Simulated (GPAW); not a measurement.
# 2H-TaS2 monolayer in an electric field

Aim: the dipole that a field along the normal induces in 2H-TaS2 monolayer.

Main program and level: GPAW 26.7.0; GPAW, PAW setups; layer in a repeated cell with vacuum, relaxation of atoms and in-plane cell, in the first sound run; inputs show where later runs differ.

**1. The starting structure**

The cell holds 3 atoms: 2 S and 1 Ta. Its edges and angles: a = 3.340 Å, b = 3.340 Å, c = 17.488 Å, α = 90.0°, β = 90.0°, γ = 120.0°. Vacuum lies along c.

**2. Relaxation**

The atoms are relaxed first, since the surface dipole, and with it the work function, follows the positions of the outer layers.

File run.py:

```python
import json
import numpy as np
from ase import Atoms
from ase.filters import FrechetCellFilter
from ase.optimize import BFGS
from gpaw import GPAW, PW

slab = Atoms(
    ['S', 'Ta', 'S'],
    positions=[
        [-0.00000, 1.92835, 7.00000],
        [0.00000, 0.00000, 8.74398],
        [-0.00000, 1.92835, 10.48796]],
    cell=[[3.34, 0.0, 0.0], [-1.67, 2.89252, 0.0], [0.0, 0.0, 17.488]],
    pbc=[True, True, True])

slab.calc = GPAW(mode=PW(600), xc='PBE', kpts={'size': (9, 9, 1), 'gamma': True},
                 occupations={'name': 'fermi-dirac', 'width': 0.05}, nbands='160%',
                 convergence={'density': 1e-05}, maxiter=200,
                 symmetry={'tolerance': 1e-3}, txt='slab.txt')
result = {}
# The in-plane cell is free; stress needs a cell that repeats along all three vectors
path = []
opt = BFGS(FrechetCellFilter(slab, mask=[1, 1, 0, 0, 0, 1]), maxstep=0.2)
opt.attach(lambda: path.append((slab.get_potential_energy(), slab.positions.tolist(), slab.get_forces().tolist())))
result['relaxed'] = bool(opt.run(fmax=0.02, steps=45))
result['path'] = path
result['cell'] = slab.cell.tolist()
print('in-plane lattice', slab.cell.cellpar().round(4)[[0, 1, 5]])
energy = slab.get_potential_energy()
fermi = slab.calc.get_fermi_level()
v = slab.calc.get_electrostatic_potential().mean((0, 1)) - fermi
n = slab.calc.get_pseudo_density().mean((0, 1))
L = slab.cell[2, 2]
z = np.arange(len(v)) * L / len(v)
low, high = slab.positions[:, 2].min(), slab.positions[:, 2].max()
below, above = np.interp([low - 4.8, high + 4.8], z, v)
slopes = [np.interp(x, z, np.gradient(v, z)) for x in (low - 4.8, high + 4.8)]
eps = np.array([[slab.calc.get_eigenvalues(k, s) for k in range(len(slab.calc.get_ibz_k_points()))]
                for s in range(slab.calc.get_number_of_spins())]) - fermi
top, bottom = eps[eps < 0].max(), eps[eps > 0].min()
dipole = slab.get_dipole_moment()[2]
print(f'energy {energy:.4f} eV, Fermi level {fermi:.4f} eV, dipole {dipole:.5f} e A')
print(f'potential 4.8 A off the faces, from the Fermi level: lower {below:.4f} eV, upper {above:.4f} eV')
print(f'slope of the potential there: lower {slopes[0]:.5f}, upper {slopes[1]:.5f} eV/A')
print(f'nearest levels on the mesh: {top:.4f} and {bottom:.4f} eV')
print('magnetic moment', round(slab.get_magnetic_moment(), 3))
result.update(energy=energy, fermi=fermi, dipole=dipole, below=below, above=above, slopes=slopes, edges=[top, bottom],
              z=z.tolist(), v=v.tolist(), n=n.tolist(), positions=slab.positions.tolist(),
              forces=slab.get_forces(apply_constraint=False).tolist(), moments=slab.get_magnetic_moments().tolist())
json.dump(result, open('result.json', 'w'))
```

Launch:

```console
$ OMP_NUM_THREADS=1 OPENBLAS_NUM_THREADS=1 python run.py
```

What it wrote:

```text
Step          Energy          fmax
BFGS:    0      -20.759034        2.537521
BFGS:    1      -20.940559        2.079263
BFGS:    2      -21.201850        0.775497
BFGS:    3      -21.232202        0.323049
BFGS:    4      -21.237102        0.304296
BFGS:    5      -21.249085        0.088840
BFGS:    6      -21.249774        0.023177
BFGS:    7      -21.249837        0.001660
in-plane lattice [  3.3425   3.3425 120.    ]
energy -21.2399 eV, Fermi level -1.4933 eV, dipole -0.00041 e A
potential 4.8 A off the faces, from the Fermi level: lower 5.9458 eV, upper 5.9478 eV
slope of the potential there: lower -0.00047, upper -0.00039 eV/A
nearest levels on the mesh: -0.0495 and 0.0146 eV
magnetic moment 0.0
```

Wall time 1.8 min (1 thread of Intel Xeon Platinum 8375C at 2.90GHz (Ice Lake), shared host); peak memory 0.29 GiB.

This step gave:

```
dipole along the normal                    : -4.05e-4 e·Å
levels nearest the Fermi level on the mesh : -0.04947, 0.01462 eV from the Fermi level
```

The electrostatic potential energy of an electron (without an applied field's), less the Fermi level, planar mean by z:

```tsv
z (Å)	electrostatic potential energy of an electron (without an applied field's), less the Fermi level, planar mean (eV)
0	5.95
1	5.95
2	5.95
3	5.95
4	5.94
5	5.90
6	4.83
7	-13.1
8	-6.52
9	-17.3
10	-10.7
11	0.789
12	5.73
13	5.94
14	5.95
15	5.95
16	5.95
17	5.95
```

Table of pseudo valence density, planar mean by z:

z (Å), pseudo valence density, planar mean (e/Å³) and a bar:
```
      4.0       0.00 
      4.5       0.00 
      5.0       0.00 
      5.5       0.01 
      6.0       0.06 ##
      6.5       0.24 #######
      7.0       0.37 ############
      7.5       0.47 ##############
      8.0       0.47 ##############
      8.5       0.97 ##############################
      9.0       0.95 #############################
      9.5       0.47 ##############
     10.0       0.46 ##############
     10.5       0.37 ############
     11.0       0.24 #######
     11.5       0.06 ##
     12.0       0.01 
     12.5       0.00 
     13.0       0.00 
     13.5       0.00
```

The relaxation lowered the energy of the cell by 0.494 eV (energies extrapolated to zero smearing; the optimiser's log prints free energies). The largest force left on a free atom is 0.0017 eV/Å.

**3. Plane waves, PBE**

With the geometry fixed, the planar mean of the potential gives the vacuum level on each side.

This step: GPAW, PAW setups; slab in vacuum (GPAW 26.7.0).

The cell differs from the one that the last finished run ended in (c 17.488 → 17.128 Å).

run.py, as its differences from that of step 2:

```diff
@@ -3,4 +3,2 @@
 from ase import Atoms
-from ase.filters import FrechetCellFilter
-from ase.optimize import BFGS
 from gpaw import GPAW, PW
@@ -10,21 +8,14 @@
     positions=[
-        [-0.00000, 1.92835, 7.00000],
-        [0.00000, 0.00000, 8.74398],
-        [-0.00000, 1.92835, 10.48796]],
-    cell=[[3.34, 0.0, 0.0], [-1.67, 2.89252, 0.0], [0.0, 0.0, 17.488]],
-    pbc=[True, True, True])
+        [0.00000, 1.92981, 7.00000],
+        [-0.00000, 0.00000, 8.56420],
+        [0.00000, 1.92981, 10.12840]],
+    cell=[[3.34252, 0.0, 0.0], [-1.67126, 2.89471, 0.0], [0.0, 0.0, 17.1284]],
+    pbc=[True, True, False])
 
-slab.calc = GPAW(mode=PW(600), xc='PBE', kpts={'size': (9, 9, 1), 'gamma': True},
+slab.calc = GPAW(mode=PW(400), xc='PBE', kpts={'size': (9, 9, 1), 'gamma': True},
                  occupations={'name': 'fermi-dirac', 'width': 0.05}, nbands='160%',
                  convergence={'density': 1e-05}, maxiter=200,
+                 poissonsolver={'dipolelayer': 'xy'},
                  symmetry={'tolerance': 1e-3}, txt='slab.txt')
 result = {}
-# The in-plane cell is free; stress needs a cell that repeats along all three vectors
-path = []
-opt = BFGS(FrechetCellFilter(slab, mask=[1, 1, 0, 0, 0, 1]), maxstep=0.2)
-opt.attach(lambda: path.append((slab.get_potential_energy(), slab.positions.tolist(), slab.get_forces().tolist())))
-result['relaxed'] = bool(opt.run(fmax=0.02, steps=45))
-result['path'] = path
-result['cell'] = slab.cell.tolist()
-print('in-plane lattice', slab.cell.cellpar().round(4)[[0, 1, 5]])
 energy = slab.get_potential_energy()
```

What it wrote:

```text
energy -21.2091 eV, Fermi level -1.4008 eV, dipole -0.00001 e A
potential 4.8 A off the faces, from the Fermi level: lower 5.9483 eV, upper 5.9483 eV
slope of the potential there: lower -0.00005, upper 0.00005 eV/A
nearest levels on the mesh: -0.0496 and 0.0146 eV
magnetic moment 0.0
```

It took 10 s on 1 thread; peak memory 0.17 GiB.

This step gave:

| Quantity | Value |
| --- | --- |
| dipole along the normal | -1.06e-5 e·Å |
| levels nearest the Fermi level on the mesh | -0.04957, 0.01465 eV from the Fermi level |
| upper work function | 5.948 eV |
| lower work function | 5.948 eV |

Electrostatic potential energy of an electron (without an applied field's), less the Fermi level, planar mean against z:

```tsv
z (Å)	electrostatic potential energy of an electron (without an applied field's), less the Fermi level, planar mean (eV)
0.0	5.95
0.5	5.95
1.0	5.95
1.5	5.95
2.0	5.95
2.5	5.95
3.0	5.95
3.5	5.95
4.0	5.94
4.5	5.93
5.0	5.87
5.5	5.55
6.0	3.98
6.5	-3.11
7.0	-16.2
7.5	-6.75
8.0	-9.58
8.5	-20.2
9.0	-12.7
9.5	-5.73
10.0	-15.1
10.5	-6.76
11.0	2.97
11.5	5.34
12.0	5.83
12.5	5.92
13.0	5.94
13.5	5.95
14.0	5.95
14.5	5.95
15.0	5.95
15.5	5.95
16.0	5.95
16.5	5.95
17.0	5.95
```

The pseudo valence density, planar mean by z:

z (Å), pseudo valence density, planar mean (e/Å³) and a bar:
```
        3       0.00 
        4       0.00 
        5       0.00 
        6       0.11 #####
        7       0.38 #################
        8       0.57 #########################
        9       0.69 ##############################
       10       0.41 ##################
       11       0.16 #######
       12       0.01 
       13       0.00 
       14       0.00
```

The potential is flat to 5.4e-5 eV/Å where it is read, so the vacuum is wide enough.

**4. In a field**

A uniform field along the normal polarises the slab; the atoms stay fixed, so this is the electronic response alone.

run.py, as its differences from that of step 3:

```diff
@@ -4,2 +4,3 @@
 from gpaw import GPAW, PW
+from gpaw.external import ConstantElectricField
 
@@ -18,2 +19,3 @@
                  poissonsolver={'dipolelayer': 'xy'},
+                 external=ConstantElectricField(-0.2, [0, 0, 1]),
                  symmetry={'tolerance': 1e-3}, txt='slab.txt')
```

What it wrote:

```text
energy -21.2146 eV, Fermi level -1.4019 eV, dipole -0.05449 e A
potential 4.8 A off the faces, from the Fermi level: lower 5.4406 eV, upper 6.4597 eV
slope of the potential there: lower -0.00004, upper 0.00008 eV/A
nearest levels on the mesh: -0.0496 and 0.0146 eV
magnetic moment 0.0
```

It took 34 s on 1 thread; peak memory 0.22 GiB.

Numbers from this step:

| Property | Result |
| --- | --- |
| dipole along the normal | -0.05449 e·Å |
| levels nearest the Fermi level on the mesh | -0.04963, 0.01465 eV from the Fermi level |
| potential below the slab, the applied field's own ramp left out | 5.441 eV from the Fermi level |
| potential above the slab, the applied field's own ramp left out | 6.460 eV from the Fermi level |

Table of electrostatic potential energy of an electron (without an applied field's), less the Fermi level, planar mean by z:

z (Å), electrostatic potential energy of an electron (without an applied field's), less the Fermi level, planar mean (eV) and a bar from the least value:
```
      0.0        6.0 #############################
      0.5        5.4 #############################
      1.0        5.4 #############################
      1.5        5.4 #############################
      2.0        5.4 #############################
      2.5        5.4 #############################
      3.0        5.4 #############################
      3.5        5.4 #############################
      4.0        5.4 #############################
      4.5        5.4 #############################
      5.0        5.4 #############################
      5.5        5.1 ############################
      6.0        3.5 ###########################
      6.5       -3.5 ###################
      7.0      -16.5 ####
      7.5       -7.0 ###############
      8.0       -9.7 ############
      8.5      -20.2 
      9.0      -12.6 #########
      9.5       -5.6 ################
     10.0      -14.8 ######
     10.5       -6.4 ################
     11.0        3.4 ###########################
     11.5        5.8 #############################
     12.0        6.3 ##############################
     12.5        6.4 ##############################
     13.0        6.5 ##############################
     13.5        6.5 ##############################
     14.0        6.5 ##############################
     14.5        6.5 ##############################
     15.0        6.5 ##############################
     15.5        6.5 ##############################
     16.0        6.5 ##############################
     16.5        6.5 ##############################
     17.0        6.1 ##############################
```

Force by atom:

```tsv
atom	x (eV/Å)	y (eV/Å)	z (eV/Å)	size
S1	0.0000	0.0000	0.0219	0.0219
Ta2	0.0000	0.0000	-0.0507	0.0507
S3	0.0000	0.0000	0.0288	0.0288
```

The dipole is now -0.0545 e Å, against -1.1e-5 in the run without a field.

**5. Field on**

run.py, as its differences from that of step 4:

```diff
@@ -19,3 +19,3 @@
                  poissonsolver={'dipolelayer': 'xy'},
-                 external=ConstantElectricField(-0.2, [0, 0, 1]),
+                 external=ConstantElectricField(-0.1, [0, 0, 1]),
                  symmetry={'tolerance': 1e-3}, txt='slab.txt')
```

What it wrote:

```text
energy -21.2105 eV, Fermi level -1.4010 eV, dipole -0.02724 e A
potential 4.8 A off the faces, from the Fermi level: lower 5.6940 eV, upper 6.2035 eV
slope of the potential there: lower -0.00005, upper 0.00006 eV/A
nearest levels on the mesh: -0.0496 and 0.0146 eV
magnetic moment 0.0
```

Wall time 31 s (1 thread); peak memory 0.22 GiB.

This step gave:

| Quantity | Value |
| --- | --- |
| dipole along the normal | -0.02724 e·Å |
| levels nearest the Fermi level on the mesh | -0.04958, 0.01464 eV from the Fermi level |
| potential below the slab, the applied field's own ramp left out | 5.694 eV from the Fermi level |
| potential above the slab, the applied field's own ramp left out | 6.203 eV from the Fermi level |

Electrostatic potential energy of an electron (without an applied field's), less the Fermi level, planar mean against z:

```tsv
z (Å)	electrostatic potential energy of an electron (without an applied field's), less the Fermi level, planar mean (eV)
0.0	5.95
0.5	5.69
1.0	5.69
1.5	5.69
2.0	5.69
2.5	5.69
3.0	5.69
3.5	5.69
4.0	5.69
4.5	5.68
5.0	5.62
5.5	5.30
6.0	3.75
6.5	-3.31
7.0	-16.3
7.5	-6.85
8.0	-9.64
8.5	-20.2
9.0	-12.7
9.5	-5.64
10.0	-14.9
10.5	-6.57
11.0	3.19
11.5	5.58
12.0	6.08
12.5	6.18
13.0	6.20
13.5	6.20
14.0	6.20
14.5	6.20
15.0	6.20
15.5	6.20
16.0	6.20
16.5	6.20
17.0	6.04
```

The dipole is now -0.0272 e Å, against -1.1e-5 in the run without a field.

**6. In a field**

run.py, as its differences from that of step 5:

```diff
@@ -19,3 +19,3 @@
                  poissonsolver={'dipolelayer': 'xy'},
-                 external=ConstantElectricField(-0.1, [0, 0, 1]),
+                 external=ConstantElectricField(-0.05, [0, 0, 1]),
                  symmetry={'tolerance': 1e-3}, txt='slab.txt')
```

What it wrote:

```text
energy -21.2095 eV, Fermi level -1.4008 eV, dipole -0.01362 e A
potential 4.8 A off the faces, from the Fermi level: lower 5.8210 eV, upper 6.0757 eV
slope of the potential there: lower -0.00005, upper 0.00006 eV/A
nearest levels on the mesh: -0.0496 and 0.0146 eV
magnetic moment 0.0
```

The job ended after 34 s (1 thread; peak memory 0.23 GiB).

Electrostatic potential energy of an electron (without an applied field's), less the Fermi level, planar mean against z:

```tsv
z (Å)	electrostatic potential energy of an electron (without an applied field's), less the Fermi level, planar mean (eV)
0.0	5.95
0.5	5.82
1.0	5.82
1.5	5.82
2.0	5.82
2.5	5.82
3.0	5.82
3.5	5.82
4.0	5.82
4.5	5.80
5.0	5.74
5.5	5.42
6.0	3.86
6.5	-3.21
7.0	-16.2
7.5	-6.80
8.0	-9.61
8.5	-20.2
9.0	-12.7
9.5	-5.69
10.0	-15.0
10.5	-6.67
11.0	3.08
11.5	5.46
12.0	5.95
12.5	6.05
13.0	6.07
13.5	6.07
14.0	6.08
14.5	6.08
15.0	6.08
15.5	6.08
16.0	6.08
16.5	6.08
17.0	6.00
```

**7. Field on**

run.py, as its differences from that of step 6:

```diff
@@ -19,3 +19,3 @@
                  poissonsolver={'dipolelayer': 'xy'},
-                 external=ConstantElectricField(-0.05, [0, 0, 1]),
+                 external=ConstantElectricField(0.05, [0, 0, 1]),
                  symmetry={'tolerance': 1e-3}, txt='slab.txt')
```

What it wrote:

```text
energy -21.2095 eV, Fermi level -1.4008 eV, dipole 0.01362 e A
potential 4.8 A off the faces, from the Fermi level: lower 6.0757 eV, upper 5.8210 eV
slope of the potential there: lower -0.00006, upper 0.00005 eV/A
nearest levels on the mesh: -0.0496 and 0.0146 eV
magnetic moment 0.0
```

Run time: 32 s. Hardware: 1 thread; peak memory 0.23 GiB.

[end of part 1 of 2]

[Logs are printed without paths, hosts, clocks, repeated set-up lines and the standing remarks that a program may print on its own settings, such as how far it seeks lower states.]

[Hosts, paths, dates, database ids (printed as entryN), source tags and the programs' standing remarks are cut or masked in the printed files.]
